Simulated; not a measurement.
# The 1T-SnS2 bilayer (AA) between two gates, part 2 of 3

Aim: screening and gap of the neutral 1T-SnS2 bilayer (AA) between oppositely charged gates.

Plane-wave DFT, PBE-D3(BJ), built-in PAW (the session's first sound run).

So far. Step 2 (Relaxing the slab): The lattice constant a goes from 3.700 to 3.667 Å.

### 3. Gated layer, displacement field 0

The slab is cut off from its images along the normal. Two sheets of opposite charge stand for the gates, so the stack stays neutral in a displacement field; barriers ahead of the sheets keep electrons from leaking to them. The uncharged case sets the zero.

The cell differs from the one that the last finished run ended in (c 44.230 → 45.378 Å).

Contents of input.yaml:

```yaml
crystal:
  lattice:
    - [3.6672631248, 0.0, 0.0]
    - [-1.8336315624, 3.1759430284, 0.0]
    - [0.0, 0.0, 45.3779169991]
  atoms:
    - { symbol: S, position: [0.6666666667, 0.3333333333, 0.4032798597] }
    - { symbol: Sn, position: [0.0, 0.0, 0.4359494398] }
    - { symbol: S, position: [0.3333333333, 0.6666666667, 0.4685665736] }
    - { symbol: S, position: [0.6666666667, 0.3333333333, 0.5314334264] }
    - { symbol: Sn, position: [0.0, 0.0, 0.5640505602] }
    - { symbol: S, position: [0.3333333333, 0.6666666667, 0.5967201403] }
  periodic: [true, true, false]
  symmetry: { detect: true }
kpoints:
  mp_grid: { grid: [24, 24, 1] }
  band_path:
    path: [[0, 0, 0], [0.5, 0, 0], [0.33333333, 0.33333333, 0], [0, 0, 0]]
    npoints: 16
hamiltonian:
  xc: pbe
  dispersion: d3bj
scf:
  occupations: { method: fermi_dirac, width: 0.05 }
  convergence: { dr2_threshold: 1.0e-10 }
output:
  forces: true
  eigenvalues: true
  dos: { projected: true, e_range: [-3, 3], de: 0.01 }
  write_potential: true
  write_density: true
  volumetric_format: npy
  elf: true
external_charges:
  - { charge: 0, barrier: 10, axis: 3, height: 30.078, sigma: 0.25 }
  - { charge: 0, barrier: 10, axis: 3, height: 15.3, sigma: 0.25 }
```

The run is started by

```sh
> dft run input.yaml --threads 4 --pin off --max-ram 6144MiB --backend cpu --events-out ev --progress --plain --runs-dir out
```

Numbers of over 12 decimals in the logs are rounded to 6 here.

Log:

```text
[...]
Crystal: 6 atoms, lattice volume = 528.517 Å³
Basis set: ecut = 420 eV, 10279 PW (Γ), exchange–correlation on 50×50×640 points (8 copies of the dense FFT grid, shifted against one another)
Bands: 32, of which v1, the nominal top of the filled ones, is band 26 counted from 1 (25 counted from 0)
Symmetry: 12 space group operations
[...]
k-points: 61 of 576
[...]
SCF iter   1: F=—  HF=-15660.542036 eV  |F-HF|=—  |Δ(HF+E_count)|=         —  Δρ=8.07e-4  dr2=1.45e-2  ethr=1.77e-3  ⟨swp⟩=18.0  Hψ=18083  notcnv=0
[...]
SCF iter  10: F=-15660.542755 eV  HF=-15660.542755 eV  |F-HF|=1.64e-10  |Δ(HF+E_count)|=   3.29e-9  Δρ=5.29e-8  dr2=1.64e-11  ethr=1.00e-12  ⟨swp⟩=22.1  Hψ=19410  notcnv=0
SCF 1 converged in 10 iterations: F = -15660.542755 eV  dr2 = 1.64e-11
[...]
NSCF: frozen V_eff on 49 k-points
WARN: The input density's exchange-correlation potential varies sharply where the density is thin. Do not read a vacuum level from v_tot or v_xc, or from such a field of the output density. On a cell that repeats whose density bears no net charge and no dipole along the vacuum's axis use v_es (v_loc + v_h of the components); under efield.dipole_correction with no amplitude use v_es + v_field, which holds any external [...]
SCF converged after 10 iterations
Free energy (F): -15660.542755 eV
[...]
Internal energy: -15660.542755 eV  (E = F + TS)
E sigma→0 (E₀):  -15660.542755 eV
Entropy (-TS):   -0.000000 eV (-0.000 meV/atom)
Fermi energy:    -5.872461 eV
[...]
--- Forces (eV/Å), atoms and charges each counted from 1 ---
  atom   1  S      0.00000000     0.00000000     0.01613221
  atom   2  Sn    -0.00000000    -0.00000000     0.00348363
  atom   3  S     -0.00000000     0.00000000     0.00004621
  atom   4  S      0.00000000     0.00000000    -0.00004621
  atom   5  Sn    -0.00000000     0.00000000    -0.00348363
  atom   6  S      0.00000000     0.00000000    -0.01613221
  external charge   1     0.00000000     0.00000000     0.02081981
  external charge   2     0.00000000     0.00000000    -0.02082647
  max |Σ_I F_I| component, the external charges' with the atoms': 6.66e-6 eV/Å
--- Band table (eV; the first three rows and the last of 61) ---
  k-point 0: bands = [... 22 lower, -6.8671, -6.8671, -6.7916, -6.7916, -4.4828, -3.8346, -2.8946, -2.8587, ... 2 higher]
  k-point 1: bands = [... 22 lower, -6.9321, -6.8585, -6.8423, -6.7635, -4.3695, -3.7925, -2.7821, -2.7425, ... 2 higher]
  k-point 2: bands = [... 22 lower, -7.0986, -6.9053, -6.8062, -6.7167, -4.1109, -3.7151, -2.5036, -2.4551, ... 2 higher]
  k-point 60: bands = [... 22 lower, -7.6775, -7.6775, -7.0920, -7.0920, -4.3588, -3.8009, -0.9225, -0.9225, ... 2 higher]
```

It took 96 s on 4 threads of Arm Neoverse N1, shared host; peak memory 1.5 GiB; 6.3 min of CPU time.

Numbers from this step:

```yaml
gap_along_the_path: 1.517 eV
smallest_direct_gap_along_the_path: 1.734 eV
gap_the_smaller_of_path_and_mesh: 1.517 eV
potential_beyond_the_upper_barrier_and_gate_less_the_barrier_from_the_fermi_level: 5.872 eV
```

Running mean over a fixed 2.7 Å (it still follows the layers) of the planar mean; beyond a gate it holds the 10 eV model barrier. The electron's electrostatic potential energy less the Fermi level by z:

z (Å), electron's electrostatic potential energy less the Fermi level (eV) and a bar from the least value:
```
        4       15.9 ##############################
        6       15.9 ##############################
        8       15.9 ##############################
       10       15.9 ##############################
       12       15.9 ##############################
       14       15.4 #############################
       16        8.1 ##################
       18       -1.1 #####
       20       -4.3 
       22        0.1 #######
       24       -1.8 ####
       26       -4.2 
       28        1.4 ########
       30       10.6 ######################
       32       15.9 ##############################
       34       15.9 ##############################
       36       15.9 ##############################
       38       15.9 ##############################
       40       15.9 ##############################
```

The density of states has structure finer than the step of the table below, so its rows give means over 0.1 eV, whole bins alone (the curve runs from -3 to 2.7 eV). Peaks (eV: height): -2.67: 12.4, -1.60: 13.3, -1.30: 11.5, -1.20: 12.9, -1.11: 17.6, -0.86: 11.1, 2.19: 11.3.

The density of states by energy, zero at the Fermi level of the run, which the smearing sets inside the gap; means over each step:

energy (eV), density of states (states/eV a cell) and a bar:
```
     -2.9        4.1 #########
     -2.8        3.9 ########
     -2.7        5.8 ############
     -2.6        3.8 ########
     -2.5        3.0 ######
     -2.4        2.7 ######
     -2.3        2.5 #####
     -2.2        2.9 ######
     -2.1        3.6 #######
     -2.0        4.1 #########
     -1.9        4.2 #########
     -1.8        3.5 #######
     -1.7        7.3 ###############
     -1.6        9.4 ####################
     -1.5        5.6 ############
     -1.4        3.0 ######
     -1.3        9.8 ####################
     -1.2       11.4 ########################
     -1.1       14.4 ##############################
     -1.0        6.7 ##############
     -0.9        8.7 ##################
     -0.8        1.4 ###
     -0.7        0.0 
     -0.6        0.0 
     -0.5        0.0 
     -0.4        0.0 
     -0.3        0.0 
     -0.2        0.0 
     -0.1        0.0 
      0.0        0.0 
      0.1        0.0 
      0.2        0.0 
      0.3        0.0 
      0.4        0.0 
      0.5        0.0 
      0.6        0.0 
      0.7        0.2 
      0.8        0.8 ##
      0.9        1.3 ###
      1.0        1.6 ###
      1.1        1.7 ####
      1.2        1.8 ####
      1.3        2.0 ####
      1.4        2.3 #####
      1.5        4.0 ########
      1.6        3.7 ########
      1.7        3.0 ######
      1.8        3.1 ######
      1.9        3.8 ########
      2.0        5.2 ###########
      2.1        2.9 ######
      2.2        3.5 #######
      2.3        0.0
```

Projected DOS per atom over height of the atomic layer and energy from the Fermi level. Layers: S Sn S S Sn S from below.

Ten even steps from '_' (0.00 states/eV) to '@' (2.62 states/eV), each cell a mean:
```
____________
____________
::--::::--::
..::....::..
::::....::::
............
__..____..__
____________
____________
____________
____________
____________
____________
::__----__::
@@__@@@@__@@
**__####__**
##__****__##
==__----__==
--__::::__--
::__::::__::
--..----..--
--..----..--
```
Columns: height of the atomic layer (Å) from 18.3 to 27.1 (not evenly spaced); rows upwards: energy from the Fermi level (eV) from -2.98 to 2.67.

Electronic bands along the path, in eV, zero at the Fermi level of the run, which the smearing sets inside the gap:

| point | band 23 | band 24 | band 25 | band 26 | band 27 | band 28 | band 29 | band 30 |
| --- | --- | --- | --- | --- | --- | --- | --- | --- |
| Γ | -0.99 | -0.99 | -0.92 | -0.92 | 1.39 | 2.04 | 2.98 | 3.01 |
| halfway | -1.70 | -1.02 | -1.02 | -0.86 | 1.57 | 1.90 | 4.02 | 4.27 |
| M | -1.52 | -1.32 | -1.23 | -1.03 | 0.71 | 0.86 | 3.85 | 3.97 |
| halfway | -1.77 | -1.61 | -1.35 | -1.12 | 1.42 | 1.55 | 4.73 | 4.94 |
| K | -1.81 | -1.81 | -1.22 | -1.22 | 1.51 | 2.07 | 4.95 | 4.95 |
| halfway | -1.78 | -1.62 | -1.28 | -0.86 | 2.01 | 2.03 | 4.67 | 4.82 |
| Γ | -0.99 | -0.99 | -0.92 | -0.92 | 1.39 | 2.04 | 2.98 | 3.01 |

Electrostatic potential energy in the ca plane at fractional y = 0.000, with atoms of Sn within 0.2 Å of it. With pseudopotentials it is smooth inside the atoms' cores, unlike the true potential.

Values in eV, 6 rows by 16 columns, each cell a mean:
```
 10  10  10  10   4   0  -1  -7  -9 -13  -4  -1  -1 -11  -5 -15
 10  10  10  10   4   0  -1  -5 -15 -13  -4  -1  -2  -6 -17 -10
 10  10  10  10   4   0  -2  -6  -5  -5  -6  -2  -3  -6  -5  -5
 10  10  10  10   4   0  -2  -6  -6  -6  -5  -1  -3  -6  -7  -6
 10  10  10  10   4   0  -1  -5 -18 -16  -4  -1  -2  -7 -19 -14
 10  10  10  10   4   0  -1  -8  -4 -10  -5  -1  -1 -13   2 -13
```
Columns run along c (16.0 Å, from fractional 0.24 to 0.60 of the cell; values clipped at the 3rd and 97th percentile), rows up along a (3.7 Å). Atoms in or near the plane, at fractional coordinates: Sn at (0.44, 0.00), Sn at (0.56, 0.00).

ELF in the ca plane at fractional y = 0.000, with atoms of Sn within 0.2 Å of it. It is the smooth field of the valence electrons, not physical close to the nuclei.

Ten even steps from '0' (0.00) to '9' (0.76), each cell a mean:
```
00000000000000000000222000322000000023200032
00000000000000000012333222333210001233322233
00000000000000001356664333466641014666433346
00000000000000014689985323689862027998632368
00000000000000125899986313699983038998621369
00000000000000025799986323689972038998632368
00000000000000012578875323578751025787532357
00000000000000000134443333344320002444333334
00000000000000000001233101332100000123310133
00000000000000000000132000221000000013200022
```
Columns run along c (16.0 Å, from fractional 0.24 to 0.60 of the cell), rows up along a (3.7 Å). Atoms in or near the plane, at fractional coordinates: Sn at (0.44, 0.00), Sn at (0.56, 0.00).

Valence density in the ca plane at fractional y = 0.000, with atoms of Sn within 0.2 Å of it. It is the smooth field of the valence electrons, not physical close to the nuclei.

Ten steps, logarithmic in the rise over the least value, from '0' (0 e/Å³) to '9' (14 e/Å³), each cell a mean:
```
00000000000000000000125898521000000012589852
00000000000000000000123565321000000112356532
00000000000000000011122332221100001112233222
00000000000000000012222111222210001222211122
00000000000000000012222111222211011222211122
00000000000000000012222111222210001222211122
00000000000000000011222222222110001122222222
00000000000000000001123444221100000112344422
00000000000000000000124787421000000012478742
00000000000000000000125998521000000012599852
```
Columns run along c (16.0 Å, from fractional 0.24 to 0.60 of the cell), rows up along a (3.7 Å). Atoms in or near the plane, at fractional coordinates: Sn at (0.44, 0.00), Sn at (0.56, 0.00).

The gap, the smaller of path and mesh, is 1.517 eV.

### 4. Gated layer, displacement field 1.81 V/nm

input.yaml, as its differences from that of step 3:

```diff
@@ -28,3 +28,2 @@
   eigenvalues: true
-  dos: { projected: true, e_range: [-3, 3], de: 0.01 }
   write_potential: true
@@ -32,5 +31,6 @@
   volumetric_format: npy
-  elf: true
 external_charges:
   - { charge: 0, barrier: 10, axis: 3, height: 30.078, sigma: 0.25 }
+  - { charge: -0.011647, axis: 3, height: 31.578, sigma: 0.42 }
   - { charge: 0, barrier: 10, axis: 3, height: 15.3, sigma: 0.25 }
+  - { charge: 0.011647, axis: 3, height: 13.8, sigma: 0.42 }
```

Log:

```text
[...]
Crystal: 6 atoms, lattice volume = 528.517 Å³
Basis set: ecut = 420 eV, 10279 PW (Γ), exchange–correlation on 50×50×640 points (8 copies of the dense FFT grid, shifted against one another)
Bands: 32, of which v1, the nominal top of the filled ones, is band 26 counted from 1 (25 counted from 0)
Symmetry: 6 space group operations
k-points: 61 of 576 (time reversal used)
[...]
SCF iter   1: F=—  HF=-15661.544955 eV  |F-HF|=—  |Δ(HF+E_count)|=         —  Δρ=2.15e-2  dr2=3.54e0  ethr=3.10e-3  ⟨swp⟩=18.6  Hψ=17267  notcnv=0
[...]
SCF iter  15: F=-15660.534698 eV  HF=-15660.534698 eV  |F-HF|=2.36e-10  |Δ(HF+E_count)|=  6.91e-11  Δρ=5.99e-8  dr2=6.44e-11  ethr=1.00e-12  ⟨swp⟩=22.5  Hψ=17865  notcnv=0
SCF 1 converged in 15 iterations: F = -15660.534698 eV  dr2 = 6.44e-11
[...]
SCF converged after 15 iterations
Free energy (F): -15660.534698 eV
[...]
Internal energy: -15660.534698 eV  (E = F + TS)
E sigma→0 (E₀):  -15660.534698 eV
Entropy (-TS):   -0.000000 eV (-0.000 meV/atom)
Fermi energy:    -5.875608 eV
[...]
--- Forces (eV/Å), atoms and charges each counted from 1 ---
  atom   1  S      0.00000000     0.00000000    -0.01497122
  atom   2  Sn     0.00000000    -0.00000000     0.06194279
  atom   3  S      0.00000000     0.00000000    -0.02570763
  atom   4  S      0.00000000     0.00000000    -0.02818906
  atom   5  Sn     0.00000000     0.00000000     0.05523351
  atom   6  S      0.00000000     0.00000000    -0.04513864
  external charge   1     0.00000000     0.00000000     0.01930520
  external charge   2     0.00000000     0.00000000    -0.00105415
  external charge   3     0.00000000     0.00000000    -0.02247577
  external charge   4     0.00000000     0.00000000     0.00105328
  max |Σ_I F_I| component, the external charges' with the atoms': 1.70e-6 eV/Å
--- Band table (eV; the first three rows and the last of 61) ---
  k-point 0: bands = [... 22 lower, -6.9170, -6.9170, -6.7414, -6.7414, -4.4939, -3.8264, -2.9583, -2.7971, ... 2 higher]
  k-point 1: bands = [... 22 lower, -6.9662, -6.8922, -6.8111, -6.7144, -4.3818, -3.7830, -2.8448, -2.6821, ... 2 higher]
  k-point 2: bands = [... 22 lower, -7.0619, -6.8986, -6.8538, -6.6707, -4.1280, -3.7009, -2.5635, -2.3976, ... 2 higher]
  k-point 60: bands = [... 22 lower, -7.6937, -7.6855, -7.0982, -7.0664, -4.3717, -3.7909, -0.9502, -0.9149, ... 2 higher]
```

Wall time 1.8 min (4 threads); peak memory 1.3 GiB; 7.2 min of CPU time.

Numbers from this step:

```
gap along the path                                                                  : 1.445 eV
smallest direct gap along the path                                                  : 1.674 eV
gap, the smaller of path and mesh                                                   : 1.445 eV
potential beyond the upper barrier and gate, less the barrier, from the Fermi level : 6.610 eV
```

The electronic bands at the labelled points (eV, zero at the Fermi level of the run, which the smearing sets inside the gap):

| point | band 23 | band 24 | band 25 | band 26 | band 27 | band 28 | band 29 | band 30 |
| --- | --- | --- | --- | --- | --- | --- | --- | --- |
| Γ | -1.04 | -1.04 | -0.87 | -0.87 | 1.38 | 2.05 | 2.92 | 3.08 |
| halfway | -1.70 | -1.05 | -1.01 | -0.82 | 1.55 | 1.92 | 4.00 | 4.29 |
| M | -1.54 | -1.29 | -1.26 | -1.00 | 0.68 | 0.89 | 3.81 | 4.00 |
| halfway | -1.78 | -1.62 | -1.33 | -1.10 | 1.39 | 1.59 | 4.71 | 4.95 |
| K | -1.82 | -1.81 | -1.22 | -1.19 | 1.50 | 2.08 | 4.93 | 4.96 |
| halfway | -1.78 | -1.62 | -1.27 | -0.85 | 1.94 | 2.10 | 4.64 | 4.83 |
| Γ | -1.04 | -1.04 | -0.87 | -0.87 | 1.38 | 2.05 | 2.92 | 3.08 |

Force by atom:

| atom | x (eV/Å) | y (eV/Å) | z (eV/Å) | size |
| --- | --- | --- | --- | --- |
| S1 | 0.0000 | 0.0000 | -0.0150 | 0.0150 |
| Sn2 | 0.0000 | 0.0000 | 0.0619 | 0.0619 |
| S3 | 0.0000 | 0.0000 | -0.0257 | 0.0257 |
| S4 | 0.0000 | 0.0000 | -0.0282 | 0.0282 |
| Sn5 | 0.0000 | 0.0000 | 0.0552 | 0.0552 |
| S6 | 0.0000 | 0.0000 | -0.0451 | 0.0451 |

The gap, the smaller of path and mesh, is 1.445 eV.

### 5. Gated layer, displacement field -1.81 V/nm

input.yaml, as its differences from that of step 4:

```diff
@@ -33,4 +33,4 @@
   - { charge: 0, barrier: 10, axis: 3, height: 30.078, sigma: 0.25 }
-  - { charge: -0.011647, axis: 3, height: 31.578, sigma: 0.42 }
+  - { charge: 0.011647, axis: 3, height: 31.578, sigma: 0.42 }
   - { charge: 0, barrier: 10, axis: 3, height: 15.3, sigma: 0.25 }
-  - { charge: 0.011647, axis: 3, height: 13.8, sigma: 0.42 }
+  - { charge: -0.011647, axis: 3, height: 13.8, sigma: 0.42 }
```

Log:

```text
[...]
Crystal: 6 atoms, lattice volume = 528.517 Å³
Basis set: ecut = 420 eV, 10279 PW (Γ), exchange–correlation on 50×50×640 points (8 copies of the dense FFT grid, shifted against one another)
Bands: 32, of which v1, the nominal top of the filled ones, is band 26 counted from 1 (25 counted from 0)
Symmetry: 6 space group operations
k-points: 61 of 576 (time reversal used)
[...]
--- Band table (eV; the first three rows and the last of 61) ---
  k-point 0: bands = [... 22 lower, -6.9169, -6.9169, -6.7414, -6.7414, -4.4939, -3.8264, -2.9583, -2.7971, ... 2 higher]
  k-point 1: bands = [... 22 lower, -6.9662, -6.8921, -6.8111, -6.7144, -4.3818, -3.7830, -2.8448, -2.6821, ... 2 higher]
  k-point 2: bands = [... 22 lower, -7.0618, -6.8986, -6.8538, -6.6707, -4.1279, -3.7009, -2.5635, -2.3976, ... 2 higher]
  k-point 60: bands = [... 22 lower, -7.6937, -7.6855, -7.0982, -7.0664, -4.3716, -3.7909, -0.9502, -0.9149, ... 2 higher]
[key lines of the parts left out:]
SCF converged after 15 iterations
Free energy (F): -15660.534698 eV
Fermi energy:    -5.875594 eV
```

Wall time 1.8 min (4 threads); peak memory 1.3 GiB.

The gap, the smaller of path and mesh, is 1.445 eV.

### 6. Gated layer, displacement field 3.62 V/nm

input.yaml, as its differences from that of step 5:

```diff
@@ -33,4 +33,4 @@
   - { charge: 0, barrier: 10, axis: 3, height: 30.078, sigma: 0.25 }
-  - { charge: 0.011647, axis: 3, height: 31.578, sigma: 0.42 }
+  - { charge: -0.023294, axis: 3, height: 31.578, sigma: 0.42 }
   - { charge: 0, barrier: 10, axis: 3, height: 15.3, sigma: 0.25 }
-  - { charge: -0.011647, axis: 3, height: 13.8, sigma: 0.42 }
+  - { charge: 0.023294, axis: 3, height: 13.8, sigma: 0.42 }
```

Log:

```text
[...]
Crystal: 6 atoms, lattice volume = 528.517 Å³
Basis set: ecut = 420 eV, 10279 PW (Γ), exchange–correlation on 50×50×640 points (8 copies of the dense FFT grid, shifted against one another)
Bands: 32, of which v1, the nominal top of the filled ones, is band 26 counted from 1 (25 counted from 0)
Symmetry: 6 space group operations
k-points: 61 of 576 (time reversal used)
[...]
--- Band table (eV; the first three rows and the last of 61) ---
  k-point 0: bands = [... 22 lower, -6.9823, -6.9823, -6.6678, -6.6678, -4.5253, -3.8038, -3.0382, -2.7237, ... 2 higher]
  k-point 1: bands = [... 22 lower, -6.9745, -6.9653, -6.7397, -6.6417, -4.4162, -3.7572, -2.9250, -2.6086, ... 2 higher]
  k-point 2: bands = [... 22 lower, -7.0034, -6.9292, -6.8781, -6.5998, -4.1729, -3.6646, -2.6439, -2.3244, ... 2 higher]
  k-point 60: bands = [... 22 lower, -7.7327, -7.7141, -7.0864, -7.0250, -4.4073, -3.7636, -0.9954, -0.9277, ... 2 higher]
[key lines of the parts left out:]
SCF converged after 16 iterations
Free energy (F): -15660.510538 eV
Fermi energy:    -5.880539 eV
```

It took 1.8 min on 4 threads; peak memory 1.3 GiB; 7.2 min of CPU time.

The gap, the smaller of path and mesh, is 1.312 eV.

(Part 2 of 3 ends here.)

[Logs are printed without paths, hosts, clocks, repeated set-up lines and the standing remarks that a program may print on its own settings, such as how far it seeks lower states.]

[Hosts, paths, dates, database ids (printed as entryN), source tags and the programs' standing remarks are cut or masked in the printed files.]

[Maps of the electrostatic potential energy from the program leave out the sawtooth potential of an applied field or a dipole correction, so their vacuum need not be flat; planar profiles and work functions include it.]

[The density of states shown here was stored with 400 of the rows of the run's finer table, so its peaks can read low, often by over a quarter, or be missed, and its means over a window can be off by a tenth or more.]
